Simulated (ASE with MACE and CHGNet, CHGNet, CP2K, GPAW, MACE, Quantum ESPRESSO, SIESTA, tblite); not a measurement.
## Machine-learned potentials runs on twisted Ti2CO2 MXene bilayer, 21.79° (70 atoms)

Aim: run twisted Ti2CO2 MXene bilayer, 21.79° (70 atoms) in machine-learned potentials and see how near its forces come to a plane-wave reference.

Program: ASE with MACE and CHGNet. Level of theory: the method is named at each step. Results are calculated unless marked as measured.

## (1) Set-up

The cell holds 70 atoms: 14 C, 28 Ti and 28 O. Cell: a = 8.017 Å, b = 8.017 Å, c = 23.630 Å, α = 90.0°, β = 90.0°, γ = 120.0°. It derives from Ti2CO2 (Ti2CO2 MXene). Ti2CO2 MXene (a = 3.03 Å) under Ti2CO2 MXene (a = 3.03 Å), bilayer, commensurate cell of 7 unit cells a layer, twist 21.79 deg; facing planes 2.75 Å apart; 12 Å of vacuum; layers as built, displaced by a Gaussian of 0.01 Å. Then every atom was moved at random, 0.05 Å r.m.s. a Cartesian component. Regions: layer 1, 35 atoms (7 C, 14 Ti and 14 O); layer 2, 35 atoms (7 C, 14 Ti and 14 O). Vacuum lies along c.

The yardstick, on the same geometry:

```
method                 : Kohn-Sham DFT, PBE, SSSP efficiency 1.3.0 pseudopotentials, plane waves (Quantum ESPRESSO 7.5); sssp-pbe-1.3.0-efficiency, cutoffs 60/480 Ry, Γ point
r.m.s. force component : 0.7965 eV/Å
longest force          : 4.204 eV/Å
time                   : 12 min on 4 MPI ranks of Arm Neoverse N1, shared host
CPU time               : 49 min
```

## (2) MACE MPA-0 medium potential

Method: machine-learned interatomic potential MACE MPA-0 medium, trained on PBE(+U) plane-wave data.

File run.py:

```python
import numpy as np
from ase.io import read
import mlip  # loads the published weights by name

atoms = read("structure.xyz")
atoms.calc = mlip.calc("mace-mpa-0-medium")
energy = atoms.get_potential_energy()
forces = atoms.get_forces()
print(f"energy {energy:.6f} eV")
print("forces (eV/A)")
for i, (a, f) in enumerate(zip(atoms, forces)):
    print(f"{i:4d} {a.symbol:2s} {f[0]:10.5f} {f[1]:10.5f} {f[2]:10.5f}")
```

File structure.xyz:

```xyz
70
Lattice="8.01660 0.00000 0.00000 -4.00830 6.94258 0.00000 0.00000 0.00000 23.63000" Properties=species:S:1:pos:R:3 pbc="T T T"
C 3.94004 6.89836 8.23505
Ti 0.53082 1.58020 9.54959
Ti 1.68577 0.35386 6.86310
O 1.72305 0.33665 10.39649
O 0.53166 1.63040 5.99422
C -0.57026 2.99496 8.20363
Ti -0.09780 4.71415 9.57653
Ti 1.16084 3.21379 6.87208
O 1.09571 3.34188 10.45108
O 0.00212 4.62785 6.00037
C -1.16722 5.90591 8.16133
Ti 3.39671 0.71189 9.44467
Ti 0.59187 6.28095 6.93351
O 0.55928 6.25603 10.45793
O 3.36862 0.64656 6.01171
C 2.34594 1.93511 8.19748
Ti 2.82373 3.65284 9.52951
Ti 4.00730 2.28112 6.83923
O 4.00894 2.27633 10.46714
O 2.82649 3.61583 6.00037
C 1.69723 4.97734 8.17551
Ti 2.33307 6.61975 9.47445
Ti 3.46710 5.24026 6.86570
O 3.49179 5.28247 10.38397
O 2.23932 6.64134 5.98997
C 5.10313 1.04278 8.29224
Ti 5.60192 2.64971 9.62190
Ti 6.94574 1.32937 6.96518
O 6.93344 1.31749 10.44989
O 5.74670 2.76884 6.03321
C 4.54373 4.00629 8.15046
Ti -2.85443 5.60995 9.49831
Ti -1.71399 4.32988 6.85955
O -1.78321 4.34092 10.50590
O -2.87579 5.68597 5.95878
C -1.74590 5.03733 15.37321
Ti -0.53611 6.24492 16.63079
Ti 0.04702 4.63882 14.05607
O 0.09420 4.60196 17.51456
O -0.54016 6.32219 13.16593
C -3.98064 6.93994 15.35147
Ti 1.12321 1.32006 16.70995
Ti -2.28722 6.70445 14.11302
O -2.23298 6.59760 17.55071
O 1.14317 1.33506 13.26612
C 0.62794 3.08556 15.42661
Ti 1.65174 4.29982 16.78935
Ti 2.29720 2.71795 14.12601
O 2.29808 2.62784 17.66602
O 1.76874 4.28350 13.23753
C 1.17507 5.97728 15.34343
Ti 6.26790 0.36122 16.66600
Ti 2.85720 5.54268 14.11940
O 2.87379 5.63862 17.60931
O 6.26513 0.33741 13.20043
C 2.86890 1.06888 15.39684
[... 10 atom lines left out ...]
Ti -1.08360 3.27718 16.71397
Ti -0.55030 1.66740 14.03976
O -0.57403 1.57034 17.62798
O -1.17419 3.37673 13.15553
```

On the command line:

```
$ OMP_NUM_THREADS=1 python run.py > output.txt
```

The log of the run:

```text
energy -625.847111 eV
forces (eV/A)
   0 C     0.56516    0.65840   -0.23353
   1 Ti    0.39031    1.46361   -0.52250
   2 Ti    0.51450   -0.73300    0.81655
   3 O    -0.15151   -0.20651    0.35137
   4 O     0.24155    0.04711   -0.97102
   5 C     0.01411   -0.34342    0.10447
   6 Ti    0.95141   -0.80427   -0.24019
   7 Ti   -0.68726    1.69888    0.99914
   8 O     0.34103   -0.32693   -0.64603
   9 O     0.27420   -0.07357   -0.08538
  10 C    -0.00306    0.54883    0.88389
  11 Ti    0.56400   -0.91189    0.14996
  12 Ti    0.13644   -0.44039   -0.24064
  13 O     0.13107    0.34852   -0.40159
  14 O     0.67371    0.14861   -0.71705
  15 C    -0.67676    0.61440   -0.05839
  16 Ti   -0.73586    0.18932   -0.45102
  17 Ti    0.38510    0.31169    0.80684
  18 O    -0.94058    0.47556   -0.04073
  19 O     0.39911   -0.15240   -0.72447
  20 C     0.23259   -0.30362    0.63771
  21 Ti   -1.03289   -0.25553    0.24088
  22 Ti   -0.87531    0.64487    0.36401
  23 O    -0.80938   -0.16527    0.45003
[...]
62 Ti   -0.53061    0.39324   -0.22067
  63 O     0.86362    1.02698    0.10910
  64 O     0.22775    0.35682    0.26434
  65 C     0.22206    0.37400   -1.02928
  66 Ti   -1.42493   -0.54688   -0.55170
  67 Ti   -1.00658   -0.17464    0.54933
  68 O     0.23518    0.89703    0.27119
  69 O     0.66913   -0.64269    0.36983
```

Banners, paths, timers and routine set-up lines are dropped from the logs unmarked, and long logs keep their key lines alone; longer cuts are marked.

Against the reference:

```
r.m.s. force component                  : 0.7757 eV/Å
r.m.s. difference of force components   : 245.1 meV/Å
longest difference of force vectors     : 829.3 meV/Å
force difference over r.m.s. force      : 30.78 %
slope of forces against the reference's : 0.9269
correlation of force components         : 0.9517
```

Length of the force difference by element (eV/Å):

```tsv
element	atoms	mean	most
C	14	0.43	0.73
O	28	0.28	0.63
Ti	28	0.45	0.83
```

Local excerpt of 9 atoms (numbers count through the whole input) about Ti47, which bears the longest force; x, y, z are measured from there.

```tsv
atom	x	y	z	distance (Å)	bonds	Fx	Fy	Fz (eV/Å)
Ti47	0.00	0.00	0.00	0.00	6	4.48	-0.74	-1.14
O39	-1.56	0.30	0.73	1.74	3	-2.82	0.89	2.43
O54	1.22	1.34	0.82	1.99	3	0.06	-0.05	-0.15
O49	0.65	-1.67	0.88	2.00	3	-0.30	0.09	-0.46
C46	-1.02	-1.21	-1.36	2.09	6	-0.70	-1.04	-0.42
C51	-0.48	1.68	-1.45	2.27	6	-0.41	-0.07	0.46
C61	1.80	-0.34	-1.39	2.30	6	0.10	0.12	-0.73
Ti67	-2.74	-1.02	-0.08	2.92	6	-1.42	-0.55	-0.55
Ti37	-2.19	1.95	-0.16	2.93	6	-0.32	1.00	-0.48
```

Atoms are counted from 1 here, from 0 in the log.

Forces lie 31 % from the reference's.

## (3) CHGNet r2SCAN potential

Method: machine-learned interatomic potential CHGNet r2SCAN, trained on r2SCAN plane-wave data.

Edit run.py of step 2 so:

```diff
@@ -5,3 +5,3 @@
 atoms = read("structure.xyz")
-atoms.calc = mlip.calc("mace-mpa-0-medium")
+atoms.calc = mlip.calc("chgnet-r2scan")
 energy = atoms.get_potential_energy()
```

structure.xyz is that of step 2.

The log of the run:

```text
CHGNet vr2scan initialized with 412,525 parameters
CHGNet will run on cpu
energy -830.346985 eV
forces (eV/A)
   0 C     0.46714    0.34489   -0.32350
   1 Ti    0.06996    0.76524   -0.15543
   2 Ti    0.27920   -0.43633    0.61933
   3 O    -0.05964   -0.09614    0.04453
   4 O    -0.05120    0.06698   -0.43336
   5 C     0.02169   -0.22388    0.11271
   6 Ti    0.31844   -0.32631   -0.09941
   7 Ti   -0.22780    0.70848    0.61393
   8 O     0.22302   -0.12744   -0.47945
   9 O     0.16071    0.02306   -0.03667
  10 C    -0.02031    0.47587    0.43482
  11 Ti    0.20342   -0.47222    0.15401
  12 Ti    0.10372   -0.20641    0.07108
  13 O     0.07338    0.05996   -0.48491
  14 O     0.23333    0.11479   -0.22873
  15 C    -0.48851    0.47176   -0.10221
  16 Ti   -0.36338    0.04895   -0.19945
  17 Ti    0.29685    0.11806    0.48416
  18 O    -0.34109    0.19839   -0.09222
  19 O     0.14555   -0.00069   -0.26703
  20 C     0.17115   -0.19156    0.33811
  21 Ti   -0.62822   -0.12833    0.15959
  22 Ti   -0.38354    0.27445    0.20249
  23 O    -0.32202   -0.11687    0.06894
[...]
62 Ti   -0.33811    0.11901   -0.17557
  63 O     0.40970    0.50759   -0.04239
  64 O     0.15094    0.13173    0.29923
  65 C     0.17395    0.34420   -0.74224
  66 Ti   -0.60673   -0.10062   -0.31423
  67 Ti   -0.38572   -0.08345    0.30961
  68 O     0.11755    0.27611   -0.02146
  69 O     0.26652   -0.24839    0.37314
```

Compared with the plane-wave run:

```
r.m.s. force component                  : 0.4386 eV/Å
r.m.s. difference of force components   : 414 meV/Å
longest difference of force vectors     : 1412 meV/Å
force difference over r.m.s. force      : 51.98 %
slope of forces against the reference's : 0.5165
correlation of force components         : 0.9381
```

Against the first run (31 %), the force difference from the reference is 52 %; this potential was trained at another functional than the reference's, which explains only part of so large a difference.

## (4) MACE MP-0b3 medium potential

Method: machine-learned interatomic potential MACE MP-0b3 medium, trained on PBE(+U) plane-wave data.

Edit run.py of step 3 so:

```diff
@@ -5,3 +5,3 @@
 atoms = read("structure.xyz")
-atoms.calc = mlip.calc("chgnet-r2scan")
+atoms.calc = mlip.calc("mace-mp-0b3-medium")
 energy = atoms.get_potential_energy()
```

structure.xyz is that of step 3.

The log of the run:

```text
energy -616.467789 eV
forces (eV/A)
   0 C     0.47702    0.62895   -0.41572
   1 Ti    0.13506    0.95391   -1.24994
   2 Ti    0.39463   -0.57421    1.38306
   3 O    -0.14021   -0.05887    0.31737
   4 O     0.10387    0.02688   -0.70205
   5 C     0.05824   -0.29378    0.08340
   6 Ti    0.60313   -0.61191   -1.24333
   7 Ti   -0.41016    1.19185    1.59288
   8 O     0.21243   -0.17680   -0.30178
   9 O     0.14283   -0.01495   -0.11232
  10 C     0.08865    0.36335    0.68255
  11 Ti    0.35332   -0.46532   -0.88603
  12 Ti    0.21385   -0.38741    0.81193
  13 O     0.06095    0.01440   -0.20475
  14 O     0.32009    0.13730   -0.47994
  15 C    -0.65595    0.57343   -0.14239
  16 Ti   -0.48968    0.12384   -1.43379
  17 Ti    0.32473    0.16718    1.39189
  18 O    -0.40910    0.29998    0.16046
  19 O     0.15106   -0.02170   -0.50332
  20 C     0.15910   -0.18485    0.41191
  21 Ti   -0.81728   -0.24432   -0.94236
  22 Ti   -0.53969    0.32753    1.09327
  23 O    -0.45585   -0.16019    0.39172
[...]
62 Ti   -0.30541    0.28197    0.91430
  63 O     0.48571    0.59836    0.05035
  64 O     0.12824    0.16804    0.02937
  65 C     0.13712    0.36321   -0.92339
  66 Ti   -1.03286   -0.24415   -1.24503
  67 Ti   -0.57212   -0.12780    1.43032
  68 O     0.19599    0.44862    0.13148
  69 O     0.36027   -0.37564    0.13833
```

Numbers from this run, and their distance from the reference:

```yaml
r_m_s_force_component: 0.6971 eV/Å
r_m_s_difference_of_force_components: 412.3 meV/Å
longest_difference_of_force_vectors: 1593 meV/Å
force_difference_over_r_m_s_force: 51.76 %
slope_of_forces_against_the_reference_s: 0.749
correlation_of_force_components: 0.8559
```

Against the first run (31 %), the force difference from the reference is 52 %.

## (5) Side by side

Differences are against the plane-wave reference, forces as r.m.s. over components; share is that over the reference's r.m.s. force, slope the least-squares factor from reference forces to these. Total energies of different programs have different zeros and aren't compared.

```tsv
run	Δ force, r.m.s. (meV/Å)	share (%)	slope	cores	CPU time	memory (GiB)
reference	-	-	-	4	49 min	4.4
MACE MPA-0 medium potential	245	30.8	0.927	1	-	-
CHGNet r2SCAN potential	414	52.0	0.516	1	-	-
MACE MP-0b3 medium potential	412	51.8	0.749	1	-	-
```

CPU time is summed over cores on a shared host, where runs went side by side, so it is rough. Memory under MPI is the largest rank's times the ranks.

A second geometry, displaced anew (every atom was moved at random, 0.06 Å r.m.s. a Cartesian component), gives an energy difference that all programs can be tested on. The reference puts it at 22.21 meV/atom.

```tsv
run	energy less the first geometry's (meV/atom)	error (meV/atom)	force share at the second geometry (%)
MACE MPA-0 medium potential	18.67	-3.54	33.4
CHGNet r2SCAN potential	10.42	-11.8	55.4
MACE MP-0b3 medium potential	13.95	-8.26	53.3
```

## (6) Summary of results

```
nearest in forces : MACE MPA-0 medium potential, 31 %
```

What this shows: Machine-learned potentials differ by 31 % (MACE MPA-0 medium potential) to 52 % (CHGNet r2SCAN potential); they were trained on other programs' data, some at another functional. Among those trained on PBE data the slope goes as low as 0.75, with a correlation of 0.86, so directions differ as well as sizes. The energy difference between the two geometries, 22.2 meV/atom in the reference, is met best by MACE MPA-0 medium potential (-3.54) and worst by CHGNet r2SCAN potential (-11.8). Machine-learned potentials mimic data converged in k, so the reference's own k-point error enters their differences. The reference's PBE has no dispersion term, which matters for the binding between molecules or layers. The runs have no spin polarisation, so any moments at edges, vacancies or dangling bonds can't form. The electronic-structure runs sample only Γ, in a cell whose shortest periodic width is 7 Å.

[Also dropped from logs without a mark: logging warnings of Python, and SIESTA's first energy breakdown and zero terms.]

[Logs are printed without paths, hosts, clocks, repeated set-up lines and the standing remarks that a program may print on its own settings, such as how far it seeks lower states.]

[Hosts, paths, dates, database ids (printed as entryN), source tags and the programs' standing remarks are cut or masked in the printed files.]
